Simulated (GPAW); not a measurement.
# Ballistic transport through H2 in line between two Rh chains, from relaxation to T(E)

Aim: the conductance of H2 in line between two Rh chains after relaxation, and whether geometry, basis or functional moves it most.

Method: GPAW LCAO, PAW setups; relaxation of the junction within the symmetry of its start, lead ends held, in the first sound run; inputs show where later runs differ, in GPAW 26.7.0.

Most raw output is cut from this account.

## 1. Set-up

The cell holds 18 atoms: 16 Rh and 2 H. Its edges and angles: a = 9.000 Å, b = 9.000 Å, c = 38.156 Å, α = 90.0°, β = 90.0°, γ = 90.0°. Regions: left lead, 8 atoms (8 Rh); channel, 2 atoms (2 H); right lead, 8 atoms (8 Rh). Vacuum lies along a and b. The structure is stacked along c, and the current runs across the ab planes.

## 2. Relaxing the atoms

Transmission follows bond lengths closely, so the atoms between the held lead ends are relaxed first, within whatever symmetry the start has.

The input, run.py:

```python
import json
from ase import Atoms
from ase.constraints import FixAtoms
from ase.optimize import BFGS
from gpaw import GPAW, FermiDirac

device = Atoms(
    ['Rh', 'Rh', 'Rh', 'Rh', 'Rh', 'Rh', 'Rh', 'Rh', 'H', 'H', 'Rh', 'Rh', 'Rh', 'Rh', 'Rh', 'Rh', 'Rh', 'Rh'],
    positions=[
        [4.50000, 4.50000, 1.15000],
        [4.50000, 4.50000, 3.45000],
        [4.50000, 4.50000, 5.75000],
        [4.50000, 4.50000, 8.05000],
        [4.50000, 4.50000, 10.35000],
        [4.50000, 4.50000, 12.65000],
        [4.50000, 4.50000, 14.95000],
        [4.50000, 4.50000, 17.25000],
        [4.50000, 4.50000, 18.65280],
        [4.50000, 4.50000, 19.50280],
        [4.50000, 4.50000, 20.90560],
        [4.50000, 4.50000, 23.20560],
        [4.50000, 4.50000, 25.50560],
        [4.50000, 4.50000, 27.80560],
        [4.50000, 4.50000, 30.10560],
        [4.50000, 4.50000, 32.40560],
        [4.50000, 4.50000, 34.70560],
        [4.50000, 4.50000, 37.00560]],
    cell=[[9.0, 0.0, 0.0], [0.0, 9.0, 0.0], [0.0, 0.0, 38.1556]],
    pbc=True)

device.set_constraint(FixAtoms([0, 1, 2, 3, 4, 5, 6, 11, 12, 13, 14, 15, 16, 17]))
device.calc = GPAW(mode='lcao', basis='dzp', xc='PBE', h=0.18,
                   kpts={'size': (1, 1, 2), 'gamma': True},
                   symmetry={'tolerance': 1e-3, 'extra_ids': [1, 1, 1, 1, 1, 1, 1, 0, 0, 0, 0, 1, 1, 1, 1, 1, 1, 1]},
                   occupations=FermiDirac(0.1), maxiter=250,
                   mixer=dict(beta=0.1, nmaxold=8, weight=100.0),
                   convergence=dict(density=0.0001), txt='relax.txt')
path = []
opt = BFGS(device, maxstep=0.15)
opt.attach(lambda: path.append((device.get_potential_energy(), device.positions.tolist(), device.get_forces().tolist())))
relaxed = bool(opt.run(fmax=0.05, steps=50))
json.dump(dict(relaxed=relaxed, path=path, positions=device.positions.tolist(), moments=device.get_magnetic_moments().tolist(),
               forces=device.get_forces(apply_constraint=False).tolist()), open('result.json', 'w'))
```

Run with:

```bash
$ OMP_NUM_THREADS=1 OPENBLAS_NUM_THREADS=1 python run.py
```

Run time: 13 min. Hardware: 1 thread of Arm Neoverse V2, shared host; peak memory 2 GiB.

Relaxation path:

| step | energy less that of the first step (eV) | largest force (eV/Å) |
| --- | --- | --- |
| 1 | 0.0000 | 4.9645 |
| 2 | -0.5887 | 1.9114 |
| 3 | -0.7426 | 0.8038 |
| 4 | -0.7935 | 0.2090 |
| 5 | -0.7942 | 0.0722 |
| 6 | -0.7940 | 0.0344 |

The atoms that moved most (Å):

| atom | dx | dy | dz | length |
| --- | --- | --- | --- | --- |
| Rh11 | 0.000 | 0.000 | 0.149 | 0.149 |
| Rh8 | 0.000 | 0.000 | -0.149 | 0.149 |
| H9 | 0.000 | 0.000 | 0.015 | 0.015 |
| H10 | 0.000 | 0.000 | -0.015 | 0.015 |

The relaxed structure:

```cif
data_structure
_symmetry_space_group_name_H-M 'P 1'
_symmetry_Int_Tables_number 1
_cell_length_a 9.0000
_cell_length_b 9.0000
_cell_length_c 38.1556
_cell_angle_alpha 90.000
_cell_angle_beta 90.000
_cell_angle_gamma 90.000
_cell_volume 3090.60
loop_
_atom_site_label
_atom_site_type_symbol
_atom_site_fract_x
_atom_site_fract_y
_atom_site_fract_z
_atom_site_occupancy
Rh1 Rh 0.50000 0.50000 0.03014 1
Rh2 Rh 0.50000 0.50000 0.09042 1
Rh3 Rh 0.50000 0.50000 0.15070 1
Rh4 Rh 0.50000 0.50000 0.21098 1
Rh5 Rh 0.50000 0.50000 0.27126 1
Rh6 Rh 0.50000 0.50000 0.33154 1
Rh7 Rh 0.50000 0.50000 0.39182 1
Rh8 Rh 0.50000 0.50000 0.44820 1
H9 H 0.50000 0.50000 0.48926 1
H10 H 0.50000 0.50000 0.51074 1
Rh11 Rh 0.50000 0.50000 0.55180 1
Rh12 Rh 0.50000 0.50000 0.60818 1
Rh13 Rh 0.50000 0.50000 0.66846 1
Rh14 Rh 0.50000 0.50000 0.72874 1
Rh15 Rh 0.50000 0.50000 0.78902 1
Rh16 Rh 0.50000 0.50000 0.84930 1
Rh17 Rh 0.50000 0.50000 0.90958 1
Rh18 Rh 0.50000 0.50000 0.96986 1
```

The relaxation lowered the energy of the cell by 0.794 eV (energies extrapolated to zero smearing; the optimiser's log prints free energies). The largest force left on a free atom is 0.034 eV/Å.

## 3. GPAW, dzp

The script solves lead and junction separately, takes H and S in the orbital basis, and joins semi-infinite leads through their self-energies; the dzp basis is the working standard.

This step: GPAW LCAO, PAW setups; Landauer transmission from Green's functions with principal layers (ASE), zero bias (GPAW 26.7.0).

The input, run.py:

```python
import json
import numpy as np
from ase import Atoms
from ase.transport.calculators import TransportCalculator
from gpaw import GPAW, FermiDirac
from gpaw.lcao.tools import get_lcao_hamiltonian
from scipy.linalg import eigh

# The junction with lead layers at both ends, along the third cell vector
device = Atoms(
    ['Rh', 'Rh', 'Rh', 'Rh', 'Rh', 'Rh', 'Rh', 'Rh', 'H', 'H', 'Rh', 'Rh', 'Rh', 'Rh', 'Rh', 'Rh', 'Rh', 'Rh'],
    positions=[
        [4.50000, 4.50000, 1.15000],
        [4.50000, 4.50000, 3.45000],
        [4.50000, 4.50000, 5.75000],
        [4.50000, 4.50000, 8.05000],
        [4.50000, 4.50000, 10.35000],
        [4.50000, 4.50000, 12.65000],
        [4.50000, 4.50000, 14.95000],
        [4.50000, 4.50000, 17.10140],
        [4.50000, 4.50000, 18.66816],
        [4.50000, 4.50000, 19.48744],
        [4.50000, 4.50000, 21.05420],
        [4.50000, 4.50000, 23.20560],
        [4.50000, 4.50000, 25.50560],
        [4.50000, 4.50000, 27.80560],
        [4.50000, 4.50000, 30.10560],
        [4.50000, 4.50000, 32.40560],
        [4.50000, 4.50000, 34.70560],
        [4.50000, 4.50000, 37.00560]],
    cell=[[9.0, 0.0, 0.0], [0.0, 9.0, 0.0], [0.0, 0.0, 38.1556]],
    pbc=True)

# One principal layer of the lead: the first 5 atoms of the device
lead = Atoms(
    ['Rh', 'Rh', 'Rh', 'Rh', 'Rh'],
    positions=[
        [4.50000, 4.50000, 1.15000],
        [4.50000, 4.50000, 3.45000],
        [4.50000, 4.50000, 5.75000],
        [4.50000, 4.50000, 8.05000],
        [4.50000, 4.50000, 10.35000]],
    cell=[[9.0, 0.0, 0.0], [0.0, 9.0, 0.0], [0.0, 0.0, 11.5]],
    pbc=True)

settings = dict(mode='lcao', basis='dzp', xc='PBE', h=0.2,
                occupations=FermiDirac(0.1), maxiter=250,
                mixer=dict(beta=0.1, nmaxold=8, weight=100.0),
                convergence=dict(density=0.0001))
energies = np.arange(-2, 2 + 1e-9, 0.025)
eta = 0.0001
n1, n2 = 1, 1
# k and -k transmit alike, so half of the mesh across the current serves
mesh = [(i, j) for i in range(n1) for j in range(n2) if (i, j) <= (-i % n1, -j % n2)]
weights = np.array([1 if (i, j) == (-i % n1, -j % n2) else 2 for i, j in mesh]) / (n1 * n2)

# [... helper functions left out ...]
fermi_lead = ground_state(lead, (1, 1, 10), 'lead.txt')
fermi_device = ground_state(device, (1, 1, 2), 'device.txt')
# [... loop over the mesh left out, but for ...]
        # Shift the lead onto the potential of the device's first layer
        shift = ((H[:, 0, 0] - H0[:, 0, 0]) / S0[0, 0]).real.mean()
# [...]
kT = 8.617333e-5 * 300
bias = [0.1, 0.2, 0.5, 1.0, 1.5, 2.0]
# [... integrals and printing left out ...]
```

Elapsed: 3.7 min, on 1 thread; peak memory 1.5 GiB.

Numbers from this step:

* conductance: 1.218 G₀
* largest coupling past the next principal layer: 2.07e-4 eV
* largest misfit of the first principal layer: 0.1383 eV
* shift that aligns the lead: -0.003968 eV
* basis functions of the junction: 442
* basis functions of a principal layer: 135
* transmission at the Fermi level (one spin): 1.219

One spin. Table of transmission, zone mean by energy, zero at the Fermi level:

energy (eV), transmission, zone mean and a bar from the least value:
```
   -2.000       0.59 #######
   -1.900       0.59 #######
   -1.800       0.59 #######
   -1.700       0.59 #######
   -1.600       0.59 ######
   -1.500       0.59 ######
   -1.400       0.58 ######
   -1.300       0.57 ######
   -1.200       0.54 #####
   -1.100       0.50 ###
   -1.000       0.41 
   -0.950       1.08 ########################
   -0.900       1.00 #####################
   -0.800       1.00 #####################
   -0.700       1.01 ######################
   -0.600       1.03 ######################
   -0.500       1.05 #######################
   -0.400       1.08 ########################
   -0.300       1.12 #########################
   -0.200       1.16 ###########################
   -0.100       1.19 ############################
    0.000       1.22 #############################
    0.100       1.23 ##############################
    0.200       1.24 ##############################
    0.250       1.24 ##############################
    0.300       1.24 ##############################
    0.400       1.23 ##############################
    0.500       1.21 #############################
    0.600       1.17 ############################
    0.700       1.11 #########################
    0.800       1.01 ######################
    0.900       0.66 #########
    1.000       0.61 #######
    1.100       0.58 ######
    1.200       0.62 ########
    1.300       0.66 #########
    1.400       0.69 ##########
    1.500       0.72 ###########
    1.600       0.76 ############
    1.700       0.79 ##############
    1.800       0.81 ##############
    1.900       0.83 ###############
    2.000       0.85 ################
```

Not self-consistent under bias; the bias window is split evenly. Table of current through one cell, from the zero-bias transmission by bias:

| bias (V) | current through one cell, from the zero-bias transmission (μA) |
| --- | --- |
| 0.100 | 9.43 |
| 0.200 | 18.8 |
| 0.500 | 46.8 |
| 1.000 | 91.8 |
| 1.500 | 134 |
| 2.000 | 167 |

Table of transmission of the three most open eigenchannels by energy, zero at the Fermi level:

| energy (eV) | channel 1 | channel 2 | channel 3 |
| --- | --- | --- | --- |
| -2.000 | 0.583 | 0.00499 | 0.00499 |
| -1.900 | 0.582 | 0.00560 | 0.00560 |
| -1.800 | 0.580 | 0.00633 | 0.00633 |
| -1.700 | 0.578 | 0.00720 | 0.00720 |
| -1.600 | 0.574 | 0.00823 | 0.00823 |
| -1.500 | 0.567 | 0.00944 | 0.00944 |
| -1.400 | 0.557 | 0.0108 | 0.0108 |
| -1.300 | 0.541 | 0.0123 | 0.0123 |
| -1.200 | 0.515 | 0.0138 | 0.0138 |
| -1.100 | 0.471 | 0.0156 | 0.0156 |
| -1.000 | 0.376 | 0.0175 | 0.0175 |
| -0.900 | 0.942 | 0.0197 | 0.0197 |
| -0.800 | 0.936 | 0.0226 | 0.0226 |
| -0.700 | 0.946 | 0.0264 | 0.0264 |
| -0.600 | 0.951 | 0.0317 | 0.0317 |
| -0.500 | 0.956 | 0.0388 | 0.0388 |
| -0.400 | 0.964 | 0.0481 | 0.0481 |
| -0.300 | 0.973 | 0.0597 | 0.0597 |
| -0.200 | 0.983 | 0.0726 | 0.0726 |
| -0.100 | 0.990 | 0.0850 | 0.0850 |
| 0.000 | 0.995 | 0.0947 | 0.0947 |
| 0.100 | 0.998 | 0.100 | 0.100 |
| 0.200 | 0.998 | 0.102 | 0.102 |
| 0.300 | 0.997 | 0.101 | 0.101 |
| 0.400 | 0.992 | 0.0993 | 0.0993 |
| 0.500 | 0.977 | 0.0967 | 0.0967 |
| 0.600 | 0.949 | 0.0929 | 0.0929 |
| 0.700 | 0.904 | 0.0864 | 0.0864 |
| 0.800 | 0.833 | 0.0754 | 0.0754 |
| 0.900 | 0.544 | 0.0577 | 0.0577 |
| 1.000 | 0.552 | 0.0304 | 0.0304 |
| 1.100 | 0.584 | 2.0e-6 | 1.2e-9 |
| 1.200 | 0.619 | 2.0e-6 | 5.2e-12 |
| 1.300 | 0.655 | 2.0e-6 | 0 |
| 1.400 | 0.688 | 2.0e-6 | 0 |
| 1.500 | 0.725 | 2.1e-6 | 0 |
| 1.600 | 0.757 | 2.1e-6 | 0 |
| 1.700 | 0.786 | 2.1e-6 | 0 |
| 1.800 | 0.812 | 2.1e-6 | 0 |
| 1.900 | 0.834 | 2.1e-6 | 0 |
| 2.000 | 0.854 | 2.2e-6 | 0 |

Couplings past the next layer reach 2.1e-4 eV, small enough to drop; the matrix elements of the cell's first layer differ from the bulk lead's by up to 0.14 eV. That layer keeps its own values in the calculation, and only beyond it is the lead taken as perfect. The Fermi levels of lead and junction count from different zeros of potential, one for each periodic cell; with both set to zero, the small remaining shift is what aligns them. By hand: G = 1.218 × 77.48 μS = 94.3 μS, a resistance of 10.6 kΩ; at 0.1 V a linear junction would pass 9.43 μA, and the integral over the bias window gives 9.43 μA.

## 4. Single-zeta polarised basis

The second zeta is dropped, the polarisation orbitals stay.

run.py, as its differences from that of step 3:

```diff
@@ -45,3 +45,3 @@
 
-settings = dict(mode='lcao', basis='dzp', xc='PBE', h=0.2,
+settings = dict(mode='lcao', basis='szp(dzp)', xc='PBE', h=0.2,
                 occupations=FermiDirac(0.1), maxiter=250,
```

Run time: 2.2 min. Hardware: 1 thread; peak memory 1.4 GiB.

This step gave:

| Item | Value |
| --- | --- |
| conductance | 1.212 G₀ |
| largest coupling past the next principal layer | 2.08e-4 eV |
| largest misfit of the first principal layer | 0.1428 eV |
| shift that aligns the lead | -0.004799 eV |
| basis functions of the junction | 248 |
| basis functions of a principal layer | 75 |
| transmission at the Fermi level (one spin) | 1.213 |

One spin. The transmission, zone mean by energy, zero at the Fermi level:

| energy (eV) | transmission, zone mean |
| --- | --- |
| -2.000 | 0.619 |
| -1.800 | 0.623 |
| -1.600 | 0.626 |
| -1.400 | 0.623 |
| -1.200 | 0.600 |
| -1.000 | 0.507 |
| -0.800 | 1.01 |
| -0.600 | 1.05 |
| -0.400 | 1.09 |
| -0.200 | 1.17 |
| 0.000 | 1.21 |
| 0.200 | 1.23 |
| 0.400 | 1.21 |
| 0.600 | 1.14 |
| 0.800 | 0.953 |
| 1.000 | 0.584 |
| 1.200 | 0.619 |
| 1.400 | 0.700 |
| 1.600 | 0.772 |
| 1.800 | 0.830 |
| 2.000 | 0.873 |

Not self-consistent under bias; the bias window is split evenly. Table of current through one cell, from the zero-bias transmission by bias:

| bias (V) | current through one cell, from the zero-bias transmission (μA) |
| --- | --- |
| 0.100 | 9.39 |
| 0.200 | 18.8 |
| 0.500 | 46.6 |
| 1.000 | 91.4 |
| 1.500 | 133 |
| 2.000 | 165 |

The transmission of the three most open eigenchannels by energy, zero at the Fermi level:

| energy (eV) | channel 1 | channel 2 | channel 3 |
| --- | --- | --- | --- |
| -2.000 | 0.609 | 0.00534 | 0.00534 |
| -1.900 | 0.610 | 0.00592 | 0.00592 |
| -1.800 | 0.610 | 0.00662 | 0.00662 |
| -1.700 | 0.610 | 0.00746 | 0.00746 |
| -1.600 | 0.610 | 0.00847 | 0.00847 |
| -1.500 | 0.607 | 0.00966 | 0.00966 |
| -1.400 | 0.601 | 0.0110 | 0.0110 |
| -1.300 | 0.590 | 0.0125 | 0.0125 |
| -1.200 | 0.572 | 0.0140 | 0.0140 |
| -1.100 | 0.539 | 0.0156 | 0.0156 |
| -1.000 | 0.473 | 0.0174 | 0.0174 |
| -0.900 | 0.926 | 0.0229 | 0.0195 |
| -0.800 | 0.946 | 0.0222 | 0.0222 |
| -0.700 | 0.965 | 0.0258 | 0.0258 |
| -0.600 | 0.971 | 0.0307 | 0.0307 |
| -0.500 | 0.974 | 0.0376 | 0.0376 |
| -0.400 | 0.979 | 0.0467 | 0.0467 |
| -0.300 | 0.986 | 0.0580 | 0.0580 |
| -0.200 | 0.992 | 0.0706 | 0.0706 |
| -0.100 | 0.996 | 0.0826 | 0.0826 |
| 0.000 | 0.998 | 0.0917 | 0.0917 |
| 0.100 | 0.998 | 0.0964 | 0.0964 |
| 0.200 | 0.998 | 0.0972 | 0.0972 |
| 0.300 | 0.998 | 0.0954 | 0.0954 |
| 0.400 | 0.993 | 0.0925 | 0.0925 |
| 0.500 | 0.975 | 0.0890 | 0.0890 |
| 0.600 | 0.942 | 0.0844 | 0.0844 |
| 0.700 | 0.889 | 0.0774 | 0.0774 |
| 0.800 | 0.801 | 0.0661 | 0.0661 |
| 0.900 | 0.511 | 0.0489 | 0.0489 |
| 1.000 | 0.539 | 0.0227 | 0.0227 |
| 1.100 | 0.578 | 7.7e-8 | 2.9e-10 |
| 1.200 | 0.619 | 7.7e-8 | 2.7e-12 |
| 1.300 | 0.661 | 7.8e-8 | 0 |
| 1.400 | 0.700 | 7.8e-8 | 0 |
| 1.500 | 0.738 | 7.9e-8 | 0 |
| 1.600 | 0.772 | 8.0e-8 | 0 |
| 1.700 | 0.803 | 8.0e-8 | 0 |
| 1.800 | 0.830 | 8.1e-8 | 0 |
| 1.900 | 0.853 | 8.2e-8 | 0 |
| 2.000 | 0.873 | 8.2e-8 | 0 |

The conductance, 1.21 G₀, lies 0.5 % below that of the dzp run.

## 5. GPAW, sz: basis = "sz(dzp)"

One function for each valence shell of the setup, as for a first survey of a large system.

run.py, as its differences from that of step 4:

```diff
@@ -45,3 +45,3 @@
 
-settings = dict(mode='lcao', basis='szp(dzp)', xc='PBE', h=0.2,
+settings = dict(mode='lcao', basis='sz(dzp)', xc='PBE', h=0.2,
                 occupations=FermiDirac(0.1), maxiter=250,
```

Elapsed: 98 s, on 1 thread; peak memory 1.4 GiB.

This step gave:

| Quantity | Value |
| --- | --- |
| conductance | 1.153 G₀ |
| largest coupling past the next principal layer | 2.07e-4 eV |
| largest misfit of the first principal layer | 0.08418 eV |
| shift that aligns the lead | -0.003632 eV |
| basis functions of the junction | 194 |
| basis functions of a principal layer | 60 |
| transmission at the Fermi level (one spin) | 1.154 |
| open channels of the lead at the Fermi level (one spin) | 4 |

One spin. The transmission, zone mean by energy, zero at the Fermi level:

energy (eV), transmission, zone mean and a bar from the least value:
```
   -2.000       0.62 ##
   -1.800       0.62 ##
   -1.600       0.62 ##
   -1.400       0.62 ##
   -1.200       0.58 
   -1.000       1.02 ######################
   -0.800       1.02 ######################
   -0.600       1.04 #######################
   -0.400       1.07 #########################
   -0.200       1.12 ############################
    0.000       1.15 #############################
    0.200       1.17 ##############################
    0.275       1.17 ##############################
    0.400       1.16 ##############################
    0.600       1.10 ###########################
    0.800       0.93 ##################
    1.000       0.64 ###
    1.200       0.69 ######
    1.400       0.77 #########
    1.600       0.82 ############
    1.800       0.87 ###############
    2.000       0.90 ################
```

The conductance, 1.15 G₀, lies 5.3 % below that of the dzp run.

## 6. LDA in the dzp basis: xc = "LDA"

Back in the dzp basis, the functional changes from PBE to LDA, to set the spread between functionals beside that between bases.

run.py, as its differences from that of step 5:

```diff
@@ -45,3 +45,3 @@
 
-settings = dict(mode='lcao', basis='sz(dzp)', xc='PBE', h=0.2,
+settings = dict(mode='lcao', basis='dzp', xc='LDA', h=0.2,
                 occupations=FermiDirac(0.1), maxiter=250,
```

It took 3.4 min on 1 thread; peak memory 1.5 GiB.

Numbers from this step:

```yaml
conductance: 1.220 G₀
largest_coupling_past_the_next_principal_layer: 2.18e-4 eV
largest_misfit_of_the_first_principal_layer: 0.1309 eV
shift_that_aligns_the_lead: -0.002892 eV
basis_functions_of_the_junction: 442
basis_functions_of_a_principal_layer: 135
transmission_at_the_fermi_level_one_spin: 1.221
```

The conductance, 1.22 G₀, lies 0.2 % above that of the dzp run.

## 7. The structure as built: geometry = "as built"

The dzp basis with PBE on the structure as first built shows what the relaxation was worth.

run.py, as its differences from that of step 6:

```diff
@@ -19,6 +19,6 @@
         [4.50000, 4.50000, 14.95000],
-        [4.50000, 4.50000, 17.10140],
-        [4.50000, 4.50000, 18.66816],
-        [4.50000, 4.50000, 19.48744],
-        [4.50000, 4.50000, 21.05420],
+        [4.50000, 4.50000, 17.25000],
+        [4.50000, 4.50000, 18.65280],
+        [4.50000, 4.50000, 19.50280],
+        [4.50000, 4.50000, 20.90560],
         [4.50000, 4.50000, 23.20560],
@@ -45,3 +45,3 @@
 
-settings = dict(mode='lcao', basis='dzp', xc='LDA', h=0.2,
+settings = dict(mode='lcao', basis='dzp', xc='PBE', h=0.2,
                 occupations=FermiDirac(0.1), maxiter=250,
```

Elapsed: 3.6 min, on 1 thread; peak memory 1.5 GiB.

Numbers from this step:

| Quantity | Value |
| --- | --- |
| conductance | 1.401 G₀ |
| largest coupling past the next principal layer | 2.07e-4 eV |
| largest misfit of the first principal layer | 0.1520 eV |
| shift that aligns the lead | -0.003414 eV |
| transmission at the Fermi level (one spin) | 1.397 |

The conductance, 1.40 G₀, lies 15 % above that of the dzp run.

## 8. Cost and result by level

Times are for 1 thread of Arm Neoverse V2, shared host. The runs compared:

| no. | run | conductance (G₀) | time | memory (GiB) |
| --- | --- | --- | --- | --- |
| 1 | dzp | 1.218 | 3.7 min | 1.5 |
| 2 | szp | 1.212 | 2.2 min | 1.4 |
| 3 | sz | 1.153 | 98 s | 1.4 |
| 4 | dzp LDA | 1.220 | 3.4 min | 1.5 |
| 5 | asbuilt | 1.401 | 3.6 min | 1.5 |

(Part 1 of 2 ends here.)

[Logs are printed without paths, hosts, clocks, repeated set-up lines and the standing remarks that a program may print on its own settings, such as how far it seeks lower states.]

[Hosts, paths, dates, database ids (printed as entryN), source tags and the programs' standing remarks are cut or masked in the printed files.]
